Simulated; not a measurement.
# A bimetallic surface: V on Al(110), three quarters in the top layer, both faces, part 3 of 6

Aim: core-level shifts, shell centres and work function of V on Al(110), three quarters in the top layer, both faces.

DFT, PBE, plane-wave PAW, default files, scalar-relativistic.

So far, work function, upper face (eV): step 2 (the clean face) 3.90; step 3 (spin polarised, 24 atoms) 3.91.

In doubt: warnings of the run leave room for a lower electronic state, so energies may not be the lowest and differences between runs may mislead.

## Step 4: Layer-resolved bands, DOS and potential (continued)

A(k,E), total, spin up over k along the path and E. Zero: Fermi level.

Ten even steps from '_' (0.05 eV⁻¹) to '@' (5.08 eV⁻¹), each cell a mean:
```
::::..::--::==----::::--::..----::--::--==--====::..::::----==::..::----::
====--==----++--====--::------::--::----++----==--------::::::::..::--====
**##%%##**######**++====++==--==::::....--==::::==--::--::::==========****
****++++++++==++++++******++==----::::::::======++**##**++**##++++++******
++======++======++****++++**++++====------==##**++****####%%**********++++
====++++++============++++++**##**++++**##****####++++++******++##**++====
++++==--========------==++##**##%%@@@@@@##****++**####**++**####++======++
::::--------==++==++**##%%##%%******++++**++++==------====++++====----::::
----::::======++**##**++++++++==--::----==++##++--::::--++++::::----------
--::..::::..::--======--::..----::::--------==++++==--++##==::....::::----
..::::::__..::::::::........::::::::..........--****%%++::::--::..........
__..::::..::..::______........::..::____......::++**--**..__..::::......__
..::....::::::..............__..::::........--====++**==::____..::--::::..
::..__......::..........______..::..::::------::..--##..--::____..::::::::
..........::..____....______........::--::::....--==..==..==..______......
............______________....____--..........==--..__::....==..________..
____--::--______________....______::......--==::________==....--::________
__::..::::____________....______::__======--..__________..==....----....__
--....::................______..____......________________::::__..--------
::..::______..........________..__::________________________--::__..::::::
__::::______________________..__..____________________________==::..______
__::::..__________________..____::______________________________--==::____
```
Columns: k along the path (Å⁻¹) from 0 to 3.75 (not evenly spaced); rows upwards: E (eV) from -7.7 to 1.82.

A(k,E), total, spin dn over k along the path and E. Zero: Fermi level.

Ten even steps from '_' (0.04 eV⁻¹) to '@' (4.16 eV⁻¹), each cell a mean:
```
@@@@%%##******++==++**####******++==--==**++++++**********##%%%%%%%%@@@@@@
==++++****************##%%%%@@@@%%########%%##******####****##%%%%##**++==
::--==============++++**##############%%%%##**==------==++++++**++==----::
==----====++++==========++**++++****%%##********++----====++##**++++======
====----::--==++------==++**++**####**##****++==++**++====##**==--------==
::::--::::--========++**####**++++==----**====++******++++==++----::::::::
::::::::----::==######**==++**------....::**==----::::====**--::::::::::::
::::..::::::::====--------++====::::--::--==%%++--::..--**++..::::::::::::
::......::..::::::::--==--..==--::..--======++##**++--++%%++::....::::::::
::::..::....::::==----::....::::::::::::..::::==++++%%--==--==::........::
....--::..::..--..............::::::......__....******##..__::--::........
..::....--::..::............__::::::____....::--**##--##..____::----::....
--......::..--............____..::..::..::--====::==%%::==..__..::::::::--
::..........::......__________..::..----==--::....==##::::--______....::::
......::..--______....______........::::::......====..++..==::____........
....::......______________....____==........::++--..__::::..==--..______..
__..--::==..____________..______..::....::==++::________++....==--..______
..::..::::..____..........______::__++++++--..__________..++....====::....
--....--....::..........______..__..::....________________::--....--====--
::::::________........______....__::________________________==--....::::::
__::--____________________..::__....__________________________==--..______
__--::::________________..::____::____________________________..==++::____
```
Columns: k along the path (Å⁻¹) from 0 to 3.75 (not evenly spaced); rows upwards: E (eV) from -7.7 to 1.82.

A(k,E), top over k along the path and E. Zero: Fermi level.

Ten even steps from '0' (0.03 eV⁻¹) to '9' (2.86 eV⁻¹), each cell a mean:
```
9866655555676554443355676566677678999
6667667677666676666666677777655666666
7899998887667666666666545544545666677
7777777666776655667665666777678878887
7656656666666777877767767888899877777
5566556655678888877798778766778787655
5554565566667988999878655555677755555
3333445666678887666666754334665454333
3333434566655555334556775435763234443
3322223344332233323333455665643212333
1243122221111222331111136796213321111
1222331211111112230111136637101332211
2211322111211101221123454454410123322
3111212111110001213344321351430012233
1112121111100011113332112213142001121
1122110000000110031111122001115210011
0142210000001100120112310000301421000
1312210000111100202222100000021244211
4112122111110001001100000000012013444
3210001111100012010000000000002101233
0220000000000120000000000000000210000
0122000000001200100000000000000022100
```
Columns: k along the path (Å⁻¹) from 0 to 3.75 (not evenly spaced); rows upwards: E (eV) from -7.7 to 1.82.

A(k,E), middle over k along the path and E. Zero: Fermi level.

Ten even steps from '_' (0.03 eV⁻¹) to '@' (3.81 eV⁻¹), each cell a mean:
```
............--........::::::----::::..::++::....________....::::..........
........____::::......::----------::::::++--......____......::::..____....
____..______..::......::====----::......--==::..............----....______
____________..::::::::--====--::........::==----::..::..::--++......______
____________..::------::::--::::..........::==--::--::::::++::..__________
____________..::::::::::::::::::....__....::::====--==------....__________
__________......::::::::..::--::....__....----::------------....__________
________........::....::::--::............::==--::::::::----..__..________
..______........::::::----::--....__::::::::--++--::..::**::..____........
....__..____....------::..__::....__..........====------==::::..____......
__..::..__....::......______..::....__________..++====++....::::..________
__............::______________--....__________..--**::**..____........____
....____....--..______________..::..____....::::::==@@::::______..........
....____....::________________..--__....::........++@@::::..______........
..____..__--________________..__................++++::**..::..______......
__..........______________________==........::**++..__--::..::..__________
____::..==________________________::..::::++##--..______##....::..________
__..__::::______________________..__######++::__________..**....::::..____
::....--......____________________..--::....______________--==......::::::
....--____________________________--________________________**==..__......
__::::______________________..__....________________________..**==..______
__==....__________________..____--____________________________..**##--..__
```
Columns: k along the path (Å⁻¹) from 0 to 3.75 (not evenly spaced); rows upwards: E (eV) from -7.7 to 1.82.

Peaks of A(k,E) at the labelled points: for each region the eleven nearest the zero at most, each over 6 % of that point's highest, less those above the energy where the solved bands run out; weight and spread sum the levels within three half widths or 0.3 eV, so near peaks share levels. Peaks of the spectral function, the first 40 of 96 rows:

```
point  weight on  E (eV)  A (1/eV)  weight near the peak  rms spread of levels (eV)
    X      total    -6.4     3.936                 3.986                      0.241
    X      total    -4.7     1.662                 1.259                      0.217
    X      total   -3.82     3.075                  2.86                      0.242
    X      total   -2.02     3.238                 3.219                      0.303
    X      total   -1.62     2.479                 3.012                      0.355
    X      total   -0.88     4.171                 3.339                      0.228
    X      total    0.02     5.175                 5.879                       0.32
    X      total     0.6     5.809                 5.817                      0.315
    X      total    1.72     6.161                  6.86                      0.294
    X        top    -6.4     1.488                 1.495                      0.239
    X        top   -4.68     0.596                 0.448                      0.218
    X        top   -3.82     1.121                 1.028                       0.24
    X        top   -2.02      1.34                 1.307                        0.3
    X        top   -1.62     1.071                 1.289                      0.356
    X        top   -0.88     1.936                 1.551                      0.225
    X        top    0.02     2.373                 2.734                      0.321
    X        top     0.6     2.763                 2.693                      0.304
    X        top    1.72     2.823                 3.066                      0.287
    X     middle   -6.38     0.948                 0.981                      0.241
    X     middle    -4.7      0.47                 0.363                      0.215
    X     middle   -3.82     0.832                 0.802                      0.246
    X     middle   -2.34     0.546                 0.569                      0.263
    X     middle   -2.04     0.559                 0.599                      0.304
    X     middle   -1.62     0.333                 0.429                      0.343
    X     middle   -0.98     0.307                 0.291                      0.339
    X     middle    0.06      0.43                 0.406                      0.276
    X     middle    1.38     0.602                 0.616                      0.256
    X     middle    1.72     0.508                 0.718                      0.334
    Γ      total   -6.72      1.68                 1.391                      0.246
    Γ      total   -6.12     1.391                 1.382                      0.305
    Γ      total   -4.72     1.135                  0.68                      0.152
    Γ      total   -3.82     1.702                 1.545                      0.265
    Γ      total   -2.32     4.236                 4.427                      0.289
    Γ      total    -1.7     5.448                 6.112                      0.373
    Γ      total   -1.06     5.304                 6.005                      0.365
    Γ      total    0.08     5.099                 5.801                      0.349
    Γ      total    0.68     5.499                 7.203                      0.383
    Γ      total    1.08     5.333                 5.812                      0.282
    Γ        top   -6.12     0.513                 0.504                      0.304
    Γ        top   -4.72     0.402                 0.242                      0.156
```

The DOS has structure finer than the step of the table below, so its rows give means over 0.5 eV, whole bins alone (the curve runs from -12.1 to 1.57 eV). Peaks (eV: height): total -0.82: 23.5, 1.18: 23.6; Al 3p -1.02: 6.77, 1.27: 6.06; V 3d -0.72: 14.6, 0.57: 14.0, 1.18: 12.9; Al 3s -5.33: 2.67, -3.23: 2.21, -2.02: 2.24, 1.27: 2.00; V 4s -0.53: 0.941, 1.18: 1.39.

* holds the states left over by the projection beside any projected weight of its own. The DOS by E, zero at the Fermi level; means over each step; values in states/eV/cell:

```
E (eV)  total   Al 3p     V 3d  Al 3s    V 4s    V 4p*
 -11.0      0       0        0      0       0        0
 -10.5  0.229  0.0485   1.7e-4  0.158  0.0219   5.6e-4
 -10.0   1.81   0.567  0.00280   1.10   0.134  0.00490
  -9.5   1.96   0.896  0.00652  0.963  0.0895  0.00658
  -9.0   2.03    1.09   0.0108  0.862  0.0645  0.00809
  -8.5   3.52    1.84   0.0216   1.43   0.207   0.0178
  -8.0   3.93    2.15   0.0346   1.53   0.193   0.0239
  -7.5   4.04    2.29   0.0520   1.51   0.158   0.0291
  -7.0   4.37    2.55   0.0804   1.57   0.134   0.0344
  -6.5   4.77    2.73    0.121   1.71   0.168   0.0401
  -6.0   5.66    3.15    0.163   2.05   0.243   0.0533
  -5.5   6.33    3.40    0.242   2.38   0.239   0.0713
  -5.0   6.26    3.41    0.326   2.24   0.204   0.0765
  -4.5   6.53    3.67    0.426   2.14   0.213   0.0821
  -4.0   7.46    4.33    0.632   2.12   0.277   0.0991
  -3.5   7.98    4.65    0.902   1.94   0.375    0.110
  -3.0   9.45    5.48     1.30   2.10   0.407    0.161
  -2.5   10.4    5.82     2.06   1.94   0.379    0.185
  -2.0   12.7    6.17     3.77   2.17   0.391    0.243
  -1.5   16.0    6.58     6.73   1.92   0.482    0.308
  -1.0   20.6    6.60     11.5   1.47   0.644    0.413
  -0.5   21.7    5.65     13.3   1.26   0.913    0.549
   0.0   20.0    5.91     11.3   1.42   0.654    0.731
   0.5   20.6    5.15     12.6   1.48   0.652    0.719
   1.0   20.7    5.28     11.6   1.65    1.18     1.01
```

This run's widths, added to any smearing of the DOS itself: Gaussian 0.1 eV, Lorentzian 0.1 eV plus 0.03 an eV of depth. The intensity by binding energy, zero at the Fermi level; values in % of the maximum within 13 eV:

```
binding energy (eV)  21.2 eV  40.8 eV  400 eV  1486.7 eV  9251.7 eV
               -1.0     1.14     1.13    1.20       1.44       1.98
               -0.5     2.67     2.67    2.76       3.09       3.84
                0.0     44.4     44.4    44.9       46.7       50.0
                0.5     94.2     94.2    94.2       94.9       98.4
                1.0     82.2     82.1    83.7       87.9       93.8
                1.5     50.5     50.2    54.5       68.9       97.7
                2.0     29.6     29.1    34.8       54.9       97.9
                2.5     17.5     17.0    22.8       43.1       87.4
                3.0     11.9     11.4    17.6       40.5       92.3
                3.5     8.60     8.13    13.9       35.6       85.5
                4.0     6.53     6.03    12.0       34.8       86.4
                4.5     4.85     4.36   10.00       32.4       83.3
                5.0     4.01     3.50    9.13       32.1       85.1
                5.5     3.38     2.85    8.64       32.6       88.7
                6.0     2.68     2.21    7.48       29.1       79.6
                6.5     2.13     1.72    6.20       24.4       66.5
                7.0     1.74     1.33    5.45       22.2       60.8
                7.5     1.45     1.06    4.95       21.1       58.9
                8.0     1.27    0.893    4.66       20.6       58.8
                8.5     1.05    0.709    4.06       18.6       54.0
                9.0    0.693    0.448    2.67       12.5       36.2
                9.5    0.600    0.370    2.44       12.1       35.9
               10.0    0.510    0.304    2.17       11.4       35.2
               10.5    0.202    0.135   0.754       3.82       11.7
               11.0   0.1000   0.0779   0.287       1.27       3.73
               11.5        -   0.0607   0.182      0.733       2.09
               12.0        -   0.0510   0.135      0.509       1.42
```

Maxima picked by a test of local sharpness, so broad peaks and shoulders can be missing; peaks within 0.45 eV of a curve's cut are left out. Valence peaks, by row:

```
photon energy (eV)  binding energy (eV)  height (% of the maximum within 13 eV)  main shell  its share (%)
              21.2                 0.75                                     100        V 3d          98.15
              40.8                 0.75                                     100        V 3d          98.64
               400                 0.75                                     100        V 3d          91.77
              1487                  7.6                                   21.18       Al 3s          77.87
              1487                 5.35                                   33.82       Al 3s          76.06
              1487                 4.75                                   33.31       Al 3s          73.46
              1487                  3.8                                   35.71       Al 3s          64.38
              1487                 0.75                                     100        V 3d          68.84
              9252                 9.75                                   36.94       Al 3s          85.64
              9252                  8.2                                   59.39       Al 3s          82.13
              9252                  7.6                                   59.43       Al 3s          84.36
              9252                 5.35                                   91.61       Al 3s          85.08
              9252                  4.8                                   87.01       Al 3s          85.12
              9252                 3.85                                   88.03       Al 3s          78.93
              9252                 3.15                                   93.62       Al 3s          74.71
              9252                 2.75                                   92.32       Al 3s          74.08
              9252                  1.7                                     100       Al 3s          69.14
              9252                 0.65                                   99.77       Al 3s          44.09
```

From the Fermi level. Table of planar mean, electrostatic potential by z:

z (Å), planar mean, electrostatic potential (eV) and a bar from the least value:
```
        0       3.92 ##############################
        1       3.92 ##############################
        2       3.92 ##############################
        3       3.91 ##############################
        4       3.89 ##############################
        5       3.71 #############################
        6       2.06 #########################
        7      -5.52 ###
        8      -6.41 
        9      -4.24 ######
       10      -4.19 ######
       11      -4.41 ######
       12      -4.29 ######
       13      -5.31 ###
       14      -6.13 #
       15       1.38 #######################
       16       3.64 #############################
       17       3.89 ##############################
       18       3.91 ##############################
       19       3.92 ##############################
       20       3.92 ##############################
```

Measured cost: 4.4 min on 4 threads of Arm Neoverse V1, shared host (SCF, states at listed k-points and DOS, PBE, spin-polarised, Al3V, 24 atoms, k-mesh 6×8×1, cutoff 420 eV).

[end of part 3 of 6]

[Logs are printed without paths, hosts, clocks, repeated set-up lines and the standing remarks that a program may print on its own settings, such as how far it seeks lower states.]

[Hosts, paths, dates, database ids (printed as entryN), source tags and the programs' standing remarks are cut or masked in the printed files.]

[Maps of the electrostatic potential energy from the program leave out the sawtooth potential of an applied field or a dipole correction, so their vacuum need not be flat; work functions include it.]
